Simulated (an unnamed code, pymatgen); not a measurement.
# LiCdCl3: diffraction from a script

Aim: the powder lines of LiCdCl3, from the structure by a short script. The structure is made up (other elements in a known structure type) and was relaxed with DFT (PBEsol) in that symmetry; it need not be stable.

Library: pymatgen 2026.9.24; kinematic powder X-ray diffraction, neutral independent atoms without anomalous dispersion, Lorentz-polarisation factor of an unpolarised beam without monochromator.

## Run 1: Fe Kα (mean) X-rays, λ = 1.93735 Å

File run.py:

```python
from pymatgen.analysis.diffraction.xrd import XRDCalculator
from pymatgen.core import Lattice, Structure

s = Structure.from_spacegroup(
    "P4mm", Lattice.tetragonal(4.7672, 6.18831),
    ["Cd", "Cl", "Cl", "Li"],
    [[0.5, 0.5, 0.44586],
     [0.5, 0, 0.62137],
     [0.5, 0.5, 0.0643],
     [0, 0, 0.74699]], tol=1e-3)
print(s.composition.formula, "|", len(s), "sites | density %.3f g/cm^3" % s.density)
calc = XRDCalculator(wavelength="FeKa")
pat = calc.get_pattern(s, two_theta_range=(5, 80))
from math import pi
print("  2theta        Q        d        I  hkl")
for tt, d, i, hkls in zip(pat.x, pat.d_hkls, pat.y, pat.hkls):
    if i >= 0.1:
        print(f"{tt:8.3f} {2 * pi / d:8.4f} {d:8.4f} {i:8.2f}  " + " ".join("(" + " ".join(map(str, h["hkl"])) + ")x%d" % h["multiplicity"] for h in hkls))
```

```console
$ python run.py
```

```text
Li1 Cd1 Cl3 | 5 sites | density 2.665 g/cm^3
  2theta        Q        d        I  hkl
  18.011   1.0153   6.1883    69.70  (0 0 1)x2
  23.448   1.3180   4.7672   100.00  (1 0 0)x4
  29.725   1.6637   3.7765    45.23  (1 0 1)x8
  33.400   1.8639   3.3709    13.10  (1 1 0)x4
  36.488   2.0307   3.0942    10.27  (0 0 2)x2
  38.202   2.1225   2.9602    27.07  (1 1 1)x8
  43.830   2.4209   2.5954    30.10  (1 0 2)x8
  47.957   2.6360   2.3836    36.12  (2 0 0)x4
  50.296   2.7564   2.2795    30.51  (1 1 2)x8
  51.634   2.8248   2.2243    18.43  (2 0 1)x8
  54.047   2.9471   2.1320    20.84  (2 1 0)x8
  56.017   3.0460   2.0628     1.58  (0 0 3)x2
  57.445   3.1171   2.0157    15.33  (2 1 1)x16
  61.551   3.3189   1.8931    12.12  (1 0 3)x8
  61.727   3.3275   1.8883     8.48  (2 0 2)x8
  66.809   3.5710   1.7595    22.68  (1 1 3)x8
  66.977   3.5790   1.7556    17.13  (2 1 2)x16
  70.161   3.7279   1.6855    11.17  (2 2 0)x4
  73.119   3.8637   1.6262     6.53  (2 2 1)x8
  75.119   3.9540   1.5891     3.90  (3 0 0)x4
  76.783   4.0282   1.5598     2.59  (2 0 3)x8
  77.531   4.0613   1.5471     0.61  (0 0 4)x2
  78.006   4.0823   1.5391     3.23  (3 0 1)x8
  79.966   4.1679   1.5075     2.50  (3 1 0)x8
```

It took 1.4 s on 4 threads of Intel(R) Xeon(R) 6975P-C (Granite Rapids), on a shared host, peak memory 0.17 GiB.

24 lines are printed; the strongest is 100 at 23.45° (d = 4.767 Å).

## Run 2: Fe Kα (mean) X-rays, λ = 1.93735 Å

Changes to run.py:

```diff
@@ -6 +6 @@
-    ["Cd", "Cl", "Cl", "Li"],
+    [{"Cd": 0.95, "Li": 0.05}, "Cl", "Cl", {"Li": 0.95, "Cd": 0.05}],
```

```console
$ python run.py
```

```text
Li1 Cd1 Cl3 | 5 sites | density 2.665 g/cm^3
  2theta        Q        d        I  hkl
  18.011   1.0153   6.1883    75.79  (0 0 1)x2
  23.448   1.3180   4.7672   100.00  (1 0 0)x4
  29.725   1.6637   3.7765    50.90  (1 0 1)x8
  33.400   1.8639   3.3709    15.27  (1 1 0)x4
  36.488   2.0307   3.0942    10.30  (0 0 2)x2
  38.202   2.1225   2.9602    26.62  (1 1 1)x8
  43.830   2.4209   2.5954    35.08  (1 0 2)x8
  47.957   2.6360   2.3836    42.10  (2 0 0)x4
  50.296   2.7564   2.2795    31.52  (1 1 2)x8
  51.634   2.8248   2.2243    19.88  (2 0 1)x8
  54.047   2.9471   2.1320    20.73  (2 1 0)x8
  56.017   3.0460   2.0628     1.87  (0 0 3)x2
  57.445   3.1171   2.0157    17.18  (2 1 1)x16
  61.551   3.3189   1.8931    12.01  (1 0 3)x8
  61.727   3.3275   1.8883     8.39  (2 0 2)x8
  66.809   3.5710   1.7595    26.27  (1 1 3)x8
  66.977   3.5790   1.7556    19.95  (2 1 2)x16
  70.161   3.7279   1.6855    13.01  (2 2 0)x4
  73.119   3.8637   1.6262     7.03  (2 2 1)x8
  75.119   3.9540   1.5891     3.87  (3 0 0)x4
  76.783   4.0282   1.5598     3.07  (2 0 3)x8
  77.531   4.0613   1.5471     0.60  (0 0 4)x2
  78.006   4.0823   1.5391     3.62  (3 0 1)x8
  79.966   4.1679   1.5075     2.91  (3 1 0)x8
```

It took 1.2 s on 4 threads of Intel(R) Xeon(R) 6975P-C (Granite Rapids), with other jobs on the host, peak memory 0.17 GiB.

24 lines are printed; the strongest is 100 at 23.45° (d = 4.767 Å), with Li on site 4 exchanged with Cd on site 1, x = 0.05.

## Run 3

sample.cif:

```cif
data_sample
_cell_length_a 4.76720
_cell_length_b 4.76720
_cell_length_c 6.18831
_cell_angle_alpha 90.0000
_cell_angle_beta 90.0000
_cell_angle_gamma 90.0000
_space_group_name_H-M_alt 'P4mm'
_space_group_IT_number 99
loop_
_space_group_symop_operation_xyz
  'x,y,z'
  '-y,x,z'
  '-x,-y,z'
  'y,-x,z'
  '-x,y,z'
  'y,x,z'
  'x,-y,z'
  '-y,-x,z'
loop_
_atom_site_label
_atom_site_type_symbol
_atom_site_fract_x
_atom_site_fract_y
_atom_site_fract_z
_atom_site_occupancy
  Cd1 Cd 0.500000 0.500000 0.44586 1
  Cl1 Cl 0.500000 0.000000 0.62137 1
  Cl2 Cl 0.500000 0.500000 0.06430 1
  Li1 Li 0.000000 0.000000 0.74699 1
```

run.py:

```python
from pymatgen.analysis.diffraction.xrd import XRDCalculator
from pymatgen.core import Structure

s = Structure.from_file("sample.cif")
print(s.composition.formula, "|", len(s), "sites | density %.3f g/cm^3" % s.density)
calc = XRDCalculator(wavelength="CuKa", debye_waller_factors={"Cd": -2.0, "Cl": -2.0, "Li": -2.0})
pat = calc.get_pattern(s, two_theta_range=(0, 55))
print("two_theta,d_spacing,intensity,reflections")
for tt, d, i, hkls in zip(pat.x, pat.d_hkls, pat.y, pat.hkls):
    if i < 1:
        continue
    print(f"{tt:.3f},{d:.4f},{i:.2f}," + " ".join("(" + " ".join(map(str, h["hkl"])) + ")x%d" % h["multiplicity"] for h in hkls))
```

```console
$ python run.py
```

```text
Li1 Cd1 Cl3 | 5 sites | density 2.665 g/cm^3
two_theta,d_spacing,intensity,reflections
14.313,6.1883,67.85,(0 0 1)x2
18.613,4.7672,100.00,(1 0 0)x4
23.558,3.7765,47.02,(1 0 1)x8
26.441,3.3709,13.99,(1 1 0)x4
28.855,3.0942,11.23,(0 0 2)x2
30.191,2.9602,30.02,(1 1 1)x8
34.559,2.5954,35.04,(1 0 2)x8
37.741,2.3836,43.67,(2 0 0)x4
39.535,2.2795,37.70,(1 1 2)x8
40.558,2.2243,23.06,(2 0 1)x8
42.397,2.1320,26.69,(2 1 0)x8
43.892,2.0628,2.06,(0 0 3)x2
44.972,2.0157,20.27,(2 1 1)x16
48.060,1.8931,16.62,(1 0 3)x8
48.192,1.8883,11.66,(2 0 2)x8
51.972,1.7595,32.52,(1 1 3)x8
52.097,1.7556,24.60,(2 1 2)x16
54.438,1.6855,16.41,(2 2 0)x4
```

Run time: 1.3 s on 4 threads of Intel(R) Xeon(R) 6975P-C (Granite Rapids), on a shared host, peak memory 0.17 GiB.

What went wrong?

The fault: negative Debye-Waller factor. A negative B lifts high-angle lines and has no physical meaning; in a refinement it flags absorption or a wrong atom type. This output isn't the pattern of the compound under the conditions meant.

## Run 4: Fe Kα (mean) X-rays, λ = 1.93735 Å

Contents of run.py:

```python
from pymatgen.analysis.diffraction.xrd import XRDCalculator
from pymatgen.core import Lattice, Structure

s = Structure.from_spacegroup(
    "P4mm", Lattice.tetragonal(4.7672, 6.18831),
    [{"Cd": 0.92, "Li": 0.08}, "Cl", "Cl", {"Li": 0.92, "Cd": 0.08}],
    [[0.5, 0.5, 0.44586],
     [0.5, 0, 0.62137],
     [0.5, 0.5, 0.0643],
     [0, 0, 0.74699]], tol=1e-3)
print(s.composition.formula, "|", len(s), "sites | density %.3f g/cm^3" % s.density)
calc = XRDCalculator(wavelength="FeKa")
pat = calc.get_pattern(s, two_theta_range=(5, 80))
from math import pi
print("  2theta        Q        d        I  hkl")
for tt, d, i, hkls in zip(pat.x, pat.d_hkls, pat.y, pat.hkls):
    if i >= 0.1:
        print(f"{tt:8.3f} {2 * pi / d:8.4f} {d:8.4f} {i:8.2f}  " + " ".join("(" + " ".join(map(str, h["hkl"])) + ")x%d" % h["multiplicity"] for h in hkls))
```

```console
$ python run.py
```

```text
Li1 Cd1 Cl3 | 5 sites | density 2.665 g/cm^3
  2theta        Q        d        I  hkl
  18.011   1.0153   6.1883    80.38  (0 0 1)x2
  23.448   1.3180   4.7672   100.00  (1 0 0)x4
  29.725   1.6637   3.7765    55.19  (1 0 1)x8
  33.400   1.8639   3.3709    16.84  (1 1 0)x4
  36.488   2.0307   3.0942    10.35  (0 0 2)x2
  38.202   2.1225   2.9602    26.35  (1 1 1)x8
  43.830   2.4209   2.5954    38.72  (1 0 2)x8
  47.957   2.6360   2.3836    46.43  (2 0 0)x4
  50.296   2.7564   2.2795    32.25  (1 1 2)x8
  51.634   2.8248   2.2243    20.99  (2 0 1)x8
  54.047   2.9471   2.1320    20.66  (2 1 0)x8
  56.017   3.0460   2.0628     2.09  (0 0 3)x2
  57.445   3.1171   2.0157    18.57  (2 1 1)x16
  61.551   3.3189   1.8931    11.94  (1 0 3)x8
  61.727   3.3275   1.8883     8.36  (2 0 2)x8
  66.809   3.5710   1.7595    28.86  (1 1 3)x8
  66.977   3.5790   1.7556    22.01  (2 1 2)x16
  70.161   3.7279   1.6855    14.35  (2 2 0)x4
  73.119   3.8637   1.6262     7.42  (2 2 1)x8
  75.119   3.9540   1.5891     3.85  (3 0 0)x4
  76.783   4.0282   1.5598     3.42  (2 0 3)x8
  77.531   4.0613   1.5471     0.60  (0 0 4)x2
  78.006   4.0823   1.5391     3.91  (3 0 1)x8
  79.966   4.1679   1.5075     3.21  (3 1 0)x8
```

It took 1.5 s on 4 threads of Intel(R) Xeon(R) 6975P-C (Granite Rapids) (shared host), peak memory 0.17 GiB.

24 lines are printed; the strongest is 100 at 23.45° (d = 4.767 Å), with Li on site 4 exchanged with Cd on site 1, x = 0.08.

## Run 5: Fe Kα (mean) X-rays, λ = 1.93735 Å

Changes to run.py:

```diff
@@ -6 +6 @@
-    [{"Cd": 0.92, "Li": 0.08}, "Cl", "Cl", {"Li": 0.92, "Cd": 0.08}],
+    [{"Cd": 0.75, "Li": 0.25}, "Cl", "Cl", {"Li": 0.75, "Cd": 0.25}],
```

```console
$ python run.py
```

```text
Li1 Cd1 Cl3 | 5 sites | density 2.665 g/cm^3
  2theta        Q        d        I  hkl
  18.011   1.0153   6.1883   100.00  (0 0 1)x2
  23.448   1.3180   4.7672    75.44  (1 0 0)x4
  29.725   1.6637   3.7765    78.82  (1 0 1)x8
  33.400   1.8639   3.3709    24.80  (1 1 0)x4
  36.488   2.0307   3.0942     9.00  (0 0 2)x2
  38.202   2.1225   2.9602    19.21  (1 1 1)x8
  43.830   2.4209   2.5954    57.80  (1 0 2)x8
  47.957   2.6360   2.3836    68.37  (2 0 0)x4
  50.296   2.7564   2.2795    30.04  (1 1 2)x8
  51.634   2.8248   2.2243    25.38  (2 0 1)x8
  54.047   2.9471   2.1320    15.12  (2 1 0)x8
  56.017   3.0460   2.0628     3.35  (0 0 3)x2
  57.445   3.1171   2.0157    26.00  (2 1 1)x16
  61.551   3.3189   1.8931     8.61  (1 0 3)x8
  61.727   3.3275   1.8883     6.68  (2 0 2)x8
  66.809   3.5710   1.7595    41.75  (1 1 3)x8
  66.977   3.5790   1.7556    32.75  (2 1 2)x16
  70.161   3.7279   1.6855    21.13  (2 2 0)x4
  73.119   3.8637   1.6262     8.91  (2 2 1)x8
  75.119   3.9540   1.5891     2.79  (3 0 0)x4
  76.783   4.0282   1.5598     5.45  (2 0 3)x8
  77.531   4.0613   1.5471     0.45  (0 0 4)x2
  78.006   4.0823   1.5391     5.44  (3 0 1)x8
  79.966   4.1679   1.5075     4.73  (3 1 0)x8
```

It took 1.4 s on 4 threads of Intel(R) Xeon(R) 6975P-C (Granite Rapids) (shared host), peak memory 0.17 GiB.

24 lines are printed; the strongest is 001 at 18.01° (d = 6.188 Å), with Li on site 4 exchanged with Cd on site 1, x = 0.25.

**Reading.** The cell of run 1 is tetragonal, P4mm. In the true structure no condition holds for general hkl: the lattice is primitive. The space group sets no further condition on zones or rows. Absences alone leave P4, P-4, P4/m, P422, P4mm, P-42m, P-4m2 and P4/mmm; intensities must choose among them.

[Logs are printed without paths, hosts, clocks, repeated set-up lines and the standing remarks that a program may print on its own settings, such as how far it seeks lower states.]

[A formula made up here can match a known compound.]
